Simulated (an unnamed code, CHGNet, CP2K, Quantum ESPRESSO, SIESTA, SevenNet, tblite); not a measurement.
# Random zinc-blende (B, In, Al)As solid solution (64 atoms) under volume change, by several methods

Aim: pressure against volume for random zinc-blende (B, In, Al)As solid solution (64 atoms), with plane waves as the reference.

Results are calculated, not measured.

## (1) The structure

The cell holds 64 atoms (10 B, 32 As, 11 Al and 11 In), with edges of 11.00, 11.00 and 11.00 Å. Recipe: zinc-blende lattice (a = 5.499 Å, the mean of the end members), 2 x 2 x 2 cells, metal sites filled at random with 10 B, 11 In, 11 Al; every coordinate displaced by a Gaussian of 0.05 Å. Then the atoms were relaxed with SevenNet 0 in the fixed cell.

Bonds by pair of elements; cutoffs follow the first minimum of g(r), held within bounds set by covalent radii, and pairs that aren't listed don't count as bonded (cutoffs were set anew for this text, so counts can differ from the run's own analysis):

```csv
pair A-B,cutoff (Å),bonds,mean length (Å),spread (Å),shortest (Å),B about A,A about B
As-Al,2.93,44,2.44,0.049,2.36,1.38,4
As-In,3.08,44,2.62,0.043,2.54,1.38,4
As-B,2.48,40,2.12,0.03,2.05,1.25,4
```

## (2) The reference input

Quantum ESPRESSO 7.5: Kohn-Sham DFT, PBE, SSSP efficiency 1.3.0 pseudopotentials, plane waves. Its input, pw.in, for the unchanged cell:

```
&control
  calculation = 'scf'
  pseudo_dir = './pseudo'
  outdir = './tmp'
  disk_io = 'none'
  tprnfor = .true.
  tstress = .true.
/
&system
  ibrav = 0
  nat = 64
  ntyp = 4
  ecutwfc = 50
  ecutrho = 400
  nosym = .true.
  occupations = 'smearing'
  smearing = 'fd'
  degauss = 0.003675
/
&electrons
  conv_thr = 3.2e-07
  electron_maxstep = 100
  mixing_beta = 0.2
  mixing_mode = 'local-TF'
  diagonalization = 'david'
/
ATOMIC_SPECIES
B 10.810 B.upf
As 74.922 As.upf
Al 26.982 Al.upf
In 114.818 In.upf
CELL_PARAMETERS angstrom
10.99800 0.00000 0.00000
0.00000 10.99800 0.00000
0.00000 0.00000 10.99800
ATOMIC_POSITIONS crystal
B 0.99996 0.02581 0.01449
As 0.14310 0.11178 0.11770
Al 0.00562 0.23607 0.23723
As 0.14052 0.36176 0.35179
[... 58 atom lines left out ...]
Al 0.74655 0.76210 0.49425
As 0.87192 0.88473 0.62594
K_POINTS gamma
```

```console
$ OMP_NUM_THREADS=1 mpirun -np 4 pw.x -in pw.in > output.txt
```

It took 4 min on 4 MPI ranks of Arm Neoverse N1, shared host; peak memory 2.8 GiB.

It converged with an r.m.s. force component of 0.27 eV/Å and a pressure of 4.0 GPa.

## (3) Levels of theory

Every level solves the same cells as single points. CPU time is summed over a level's finished runs, on a host shared with the other runs, so it is rough; the force column is the median over cells of the r.m.s. difference of force components from the reference.

| level | basis or training data | k-points | runs finished | CPU time | peak memory (GiB) | force difference (meV/Å) |
| --- | --- | --- | --- | --- | --- | --- |
| QE, PBE | plane waves, SSSP efficiency, 50/400 Ry | Γ | 3 of 3 | 48 min | 2.9 | reference |
| CP2K double zeta, PBE | DZVP-MOLOPT-SR, GTH-PBE potentials, 800 Ry | Γ | 3 of 3 | - | - | 15 |
| SIESTA DZP, PBE | DZP orbitals, shift 0.01 Ry, mesh 300 Ry | Γ | 1 of 3 | - | - | 38 |
| CP2K double zeta, RPBE | DZVP-MOLOPT-SR, GTH-PBE potentials, 800 Ry | Γ | 3 of 3 | - | - | 34 |
| CHGNet r2SCAN | trained on r2SCAN plane-wave data | - | 3 of 3 | - | - | 275 |
| SevenNet 0 | trained on PBE(+U) plane-wave data | - | 3 of 3 | - | - | 275 |

Runs without a converged result: tblite GFN1-xTB, 2 single points (refused); tblite GFN1-xTB, 1 single point (crashed); SIESTA DZP, PBE, 2 single points (cut at the time limit). A level enters a table below only where it finished every cell that the table needs.

The reference's own r.m.s. force component runs from 268 to 278 meV/Å over these cells. SevenNet 0 relaxed the atoms, so in the cells that it relaxed its own forces are small, and its entry isn't an independent test there.

## (4) Pressure against volume

The cell is scaled evenly with fractional positions held. The unchanged volume is 20.786 Å³ an atom. Pressures in GPa:

```csv
level,-3 %,0,+3 %
"QE, PBE",6.99,4.04,1.54
"CP2K double zeta, PBE",7.56,4.60,2.07
"CP2K double zeta, RPBE",8.43,5.45,2.90
CHGNet r2SCAN,3.48,1.22,-0.66
SevenNet 0,5.89,3.17,0.86
```

Energy less that of the unchanged cell at the same level, in meV an atom:

```
                 level   -3 %    +3 %
               QE, PBE  21.39  -10.79
 CP2K double zeta, PBE  23.51  -12.83
CP2K double zeta, RPBE  26.87  -16.11
         CHGNet r2SCAN   8.84   -0.96
            SevenNet 0  17.49   -7.72
```

## (5) Moduli

From the three volumes nearest the unchanged one: B from the slope of pressure against ln V and from the curvature of the energy, the pressure that the slope of the energy implies, and the volume change at which the printed pressure crosses zero (a dash if it doesn't within the range).

```
                 level  B from pressures (GPa)  B from energies (GPa)  printed pressure (GPa)  pressure from energies (GPa)  zero pressure at (%)
               QE, PBE                    90.9                   90.8                    4.04                          4.13                     -
 CP2K double zeta, PBE                    91.6                   91.5                    4.60                          4.67                     -
CP2K double zeta, RPBE                    92.3                   92.1                    5.45                          5.52                     -
         CHGNet r2SCAN                    68.9                   67.5                    1.22                          1.26                  +1.9
            SevenNet 0                    83.9                   83.7                    3.17                          3.24                     -
```

As a check by hand on the reference: from -3 to +3 % the pressure falls by 5.45 GPa while ln V grows by 0.0600, a ratio of 90.9 GPa.

Gap between the highest filled and the lowest empty level on the runs' k-points, in eV:

| level | -3 % | 0 | +3 % |
| --- | --- | --- | --- |
| QE, PBE | 0.44 | 0.39 | 0.32 |
| CP2K double zeta, PBE | 0.45 | 0.40 | 0.32 |
| CP2K double zeta, RPBE | 0.50 | 0.44 | 0.36 |

## (6) Outcome

The plane-wave reference (PBE) gives a bulk modulus of 90.9 GPa from its pressures, at a volume where its pressure is 4.04 GPa, and the pressure stays positive over the whole range. Other programs at PBE: CP2K double zeta, PBE 91.6 GPa (+1 %); its pressure lies +0.55 GPa from the reference's. Other functionals: CP2K double zeta, RPBE 92.3 GPa (+2 %); its pressure lies +1.41 GPa from the reference's.

Learned potentials: CHGNet r2SCAN 68.9 GPa (-24 %) and SevenNet 0 83.9 GPa (-8 %); their pressures lie -2.83 to -0.87 GPa from the reference's. The moduli are read at one volume but at unlike pressures, and a cell under tension is as a rule softer than one under compression. Moduli from the energies run from 68 to 92 GPa, within 10 % of those from pressures. The reference's gap falls as the cell grows, from 0.44 eV at -3 % to 0.32 eV at +3 %.

Caveats: Atoms are held in fractional coordinates, so these moduli are upper bounds to relaxed ones. Three points at finite strain give rough moduli, at the given volume rather than at zero pressure. Pressures at a fixed plane-wave cutoff or in a small atom-centred basis hold some basis error. The reference samples only Γ, in a cell whose shortest periodic width is 11 Å. The reference isn't exact: its cutoffs and mesh weren't converged further here. SIESTA's automatically made basis is far from complete, and its potentials were converted by us (checked for H, C, O, Si, Ge and Ca alone). The learned potentials mimic data converged in k, so the sampling error of the reference's coarse mesh counts against them here, while programs on the same mesh share it. Spin–orbit coupling is left out. Where levels are smeared, the DFT runs use Fermi–Dirac occupations at 580 K (0.05 eV), and energies are free energies.

[Logs are printed without paths, hosts, clocks, repeated set-up lines and the standing remarks that a program may print on its own settings, such as how far it seeks lower states.]

[Hosts, paths, dates, database ids (printed as entryN), source tags and the programs' standing remarks are cut or masked in the printed files.]
